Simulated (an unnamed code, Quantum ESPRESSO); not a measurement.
# Strain gauge factor of the direct gap in a hypothetical 1T-SnO₂ monolayer, and its extrapolation to −3 %

A sheet grown on a mismatched substrate is stretched or compressed equally in both in-plane directions, and its optical gap shifts. The gauge factor, the shift per cent of strain, tells a designer how much mismatch matters. Here it is sought for a single layer of SnO₂ in the 1T structure, a hypothetical compound not known to exist free-standing. The least direct gap is known at four strains, and a fifth run, at −3 %, is withheld to test the extrapolation.

The gaps are computed. The lattice constant is scaled by $1+\epsilon$ while the heights of the atoms are held at their unstrained values.

| quantity | symbol | value | unit | origin |
| --- | --- | --- | --- | --- |
| strain of the withheld run | $\epsilon^*$ | −3 | % | setting of the series |
| gap at −1.5 % (first fitted row) | $E_a$ | 3.502 | eV | computed [1] |
| gap at 3 % (last fitted row) | $E_b$ | 2.544 | eV | computed [1] |

[1] Computed: Quantum ESPRESSO 7.5, plane-wave DFT, PBE, GBRV ultrasoft pseudopotentials.

Fitted rows; u = ε less its mean, w = E_g less its mean; the sums of the last two columns are S_xx and S_xy (computed: Quantum ESPRESSO 7.5, plane-wave DFT, PBE, GBRV ultrasoft pseudopotentials):

| row | ε (%) | E_g (eV) | u | w | u² | u·w |
| --- | --- | --- | --- | --- | --- | --- |
| 1 | −1.5 | 3.502 | −2.25 | 0.4902 | 5.062 | −1.1029 |
| 2 | 0.0 | 3.160 | −0.75 | 0.1482 | 0.562 | −0.1112 |
| 3 | 1.5 | 2.841 | 0.75 | −0.1708 | 0.562 | −0.1281 |
| 4 | 3.0 | 2.544 | 2.25 | −0.4678 | 5.062 | −1.0526 |
| sum | 3.0 | 12.047 |  |  | 11.248 | −2.3948 |
| mean | 0.75 | 3.0118 |  |  |  |  |

## A student's solution, containing a mistake

*The gap is taken as linear in the strain, $E_g=E_0+D\epsilon$. The table gives the slope*

$$D=\frac{S_{xy}}{S_{xx}}=\frac{-2.3948}{11.248}=-0.213\ \text{eV per \%}.$$

*The gauge factor is therefore $1000\times(-0.213)=-213$ meV per %. To convert to unit strain I multiply by 100. The strain is biaxial and acts in two directions, so I also divide by 2:*

$$D_1=\frac{100\times(-0.213)}{2}=-10.7\ \text{eV}.$$

*The gap therefore changes by $-10.7$ eV times the strain $\epsilon$.*

## Tutor's comments: strain of length and strain of area

The slope and the gauge factor are right; the division by 2 is not. A biaxial strain $\epsilon$ changes the area by $2\epsilon$, so $-10.7$ eV is the shift per unit relative change of area. The last sentence of the solution multiplies it by $\epsilon$, which is a change of length.

A look at the table would have exposed this. From 0 to 1.5 % the student's constant lowers the gap by about 0.16 eV, whereas the tabulated gap falls by about 0.32 eV. A line with that slope cannot pass through the rows. Per unit linear strain the value is

$$D_1=100\times(-0.213)=-21.3\ \text{eV}.$$

## Deformation potentials and the straight line

A direct gap is the distance between two states at the same wave vector. To first order in strain each state moves in proportion to its deformation potential, $E_c=E_c^0+\Xi_c\epsilon$ and $E_v=E_v^0+\Xi_v\epsilon$, so that

$$E_g=E_0+D\epsilon,\qquad D=\Xi_c-\Xi_v .$$

Two approximations enter: second-order terms are dropped, and the same pair of states is assumed to form the least gap at every strain.

Minimising $\sum_i(E_i-E_0-D\epsilon_i)^2$ with respect to $E_0$ sends the line through the means. Minimising with respect to $D$ then gives $S_{xy}/S_{xx}$, the student's slope. The intercept is

$$E_0=\bar E_g-D\bar\epsilon=3.0118-(-0.213)\times0.75=3.1715\ \text{eV}.$$

Residuals of the line, E_g less (intercept + slope × ε) (arithmetic):

| ε | E_g | line | residual |
| --- | --- | --- | --- |
| −1.5 | 3.502 | 3.4910 | 0.0110 |
| 0.0 | 3.160 | 3.1715 | −0.0115 |
| 1.5 | 2.841 | 2.8520 | −0.0110 |
| 3.0 | 2.544 | 2.5325 | 0.0115 |

Squaring the four residuals, adding them, dividing by $n-2=2$ and taking the root gives a scatter $s=0.016$ eV. The residuals are positive at both ends and negative between, the mark of an upward curvature. The curvature is even about the mean strain and drops out of $S_{xy}$, so the fitted slope belongs to the middle of the range, $\epsilon=0.75$ %. Between neighbouring rows the slope runs from about −230 meV per % on the compressed side to about −200 on the stretched side.

At the withheld strain the line predicts

$$E^*_{\rm lin}=3.1715+(-0.213)\times(-3.000)=3.811\ \text{eV},$$

with a standard error of prediction

$$\sigma_{\rm pred}=s\sqrt{1+\frac1n+\frac{(\epsilon^*-\bar\epsilon)^2}{S_{xx}}}
=0.016\sqrt{1+\frac14+\frac{(-3.750)^2}{11.248}}=0.025\ \text{eV}.$$

The calculations are deterministic, so this error is a yardstick for the misfit of the law and not a probability.

## Two curved laws

Hopping integrals, and the bonding–antibonding splittings they produce, fall as powers of the bond length. If the whole gap followed one such power of the lattice constant, it would be

$$E_g=E_0(1+\epsilon)^{-p}\approx E_0\left[1-p\epsilon+\tfrac12p(p+1)\epsilon^2\right],$$

with $\epsilon$ as a fraction. This law has two parameters, like the line, but its curvature is tied to its slope. Through the first and last fitted rows,

$$p=-\frac{\ln(2.544/3.502)}{\ln(1.03/0.985)}=7.15,$$

$$E^*_{\rm pow}=3.502\left(\frac{0.97}{0.985}\right)^{-7.15}=3.908\ \text{eV}.$$

Hopping between s and p states usually has an exponent of about 2. The gap also contains on-site and electrostatic terms that do not follow that power, so $p$ is here a fitted number.

A parabola leaves the curvature free. For equal steps its second difference is constant, and the four rows give the mean

$$\bar\delta^2=\frac{(3.502-3.160)-(2.841-2.544)}{2}=0.022\ \text{eV}.$$

Towards compression, the next gap is the one at −1.5 %, plus the step that led up to it, plus this constant:

$$E^*_{\rm par}=3.502+(3.502-3.160)+0.022=3.866\ \text{eV}.$$

## Which edge moves

Band edges from the vacuum level in the fitted rows, and both gaps (computed: Quantum ESPRESSO 7.5, plane-wave DFT, PBE, GBRV ultrasoft pseudopotentials):

| ε (%) | valence top (eV) | conduction bottom (eV) | fundamental gap (eV) | least direct gap (eV) |
| --- | --- | --- | --- | --- |
| −1.5 | −8.390 | −5.486 | 2.904 | 3.502 |
| 0 | −8.324 | −5.714 | 2.610 | 3.160 |
| 1.5 | −8.258 | −5.925 | 2.333 | 2.841 |
| 3 | −8.193 | −6.120 | 2.073 | 2.544 |

The fundamental gap is indirect throughout, so its gauge factor is a different one: from the first row to the last it falls by about 0.83 eV, the direct gap by about 0.96 eV. Measured from the vacuum level, the conduction edge drops by about 0.63 eV while the valence edge rises by about 0.20 eV. The valence edge moves in almost equal steps. The conduction edge does not, and it carries the curvature of the fundamental gap.

## The withheld run

| quantity | this estimate | held against | unit | estimate less reference |
| --- | --- | --- | --- | --- |
| least direct gap on the mesh at −3 %, parabola | 3.866 | 3.810 (a) | eV | +0.056 |
| least direct gap on the mesh at −3 %, straight line | 3.811 | 3.810 (a) | eV | +0.0010 |
| least direct gap on the mesh there, power law | 3.908 | 3.810 (a) | eV | +0.098 |

(a) Full calculation of the withheld strain, by Quantum ESPRESSO 7.5, plane-wave DFT, PBE, GBRV ultrasoft pseudopotentials.

The reference is a full calculation of the same kind at −3 %, so the comparison tests the extrapolation alone. The straight line agrees within rounding, yet the fitted rows had already shown that it lacks curvature. The parabola, which has the curvature of those rows, is too high by 0.056 eV, far more than rounding of the gaps can cause. The power law curves more strongly still and misses by 0.098 eV.

The steps of the gap towards compression explain this. They grow from about 0.30 to 0.32 to 0.34 eV, and then the step to the withheld run is only about 0.31 eV. A gap between one pair of states would hardly turn so abruptly after so regular a course. The least direct gap, however, is the smallest of many, and when another pair of states becomes the closest, the curve bends downwards. That is the sign observed. The new pair could not have lain below 3.502 eV at −1.5 %, so it rises by at most about 0.31 eV over the last step, more slowly than the old pair was set to do. This change of states is argued from the numbers. It fits the full calculation, in which the fundamental gap runs on smoothly to −3 %, so that the bend belongs to the direct gap alone.

The line's success is therefore a cancellation. Its missing curvature puts it 0.055 eV below the parabola, and the bend lowers the true course of the computed gap by nearly the same amount.

For a real sheet two further limits apply. PBE understates the gap itself, while its change with strain is sounder. A real sheet also changes its thickness when strained, so the clamped gauge factor is not the one an experiment would measure.

## Rule of thumb

For this sheet with clamped heights, the direct gap falls by about 0.2 eV for each per cent of biaxial stretch, counted in length, between −1.5 and +3 %. Beyond the fitted rows another pair of states can come to form the gap, with a gauge factor of its own, and a good fit inside the range gives no warning of it.

Wall times in the study that this comes from, which may hold more runs than are used here (PBE, SnO2, k-mesh 12×12×1), on shared hosts:

| program | run | atoms | cutoff | hardware | wall time |
| --- | --- | --- | --- | --- | --- |
| unnamed code | cell relaxation | 3 | 420 eV | 2 threads of Intel Xeon Platinum 8488C (Sapphire Rapids) | 8.8 s |
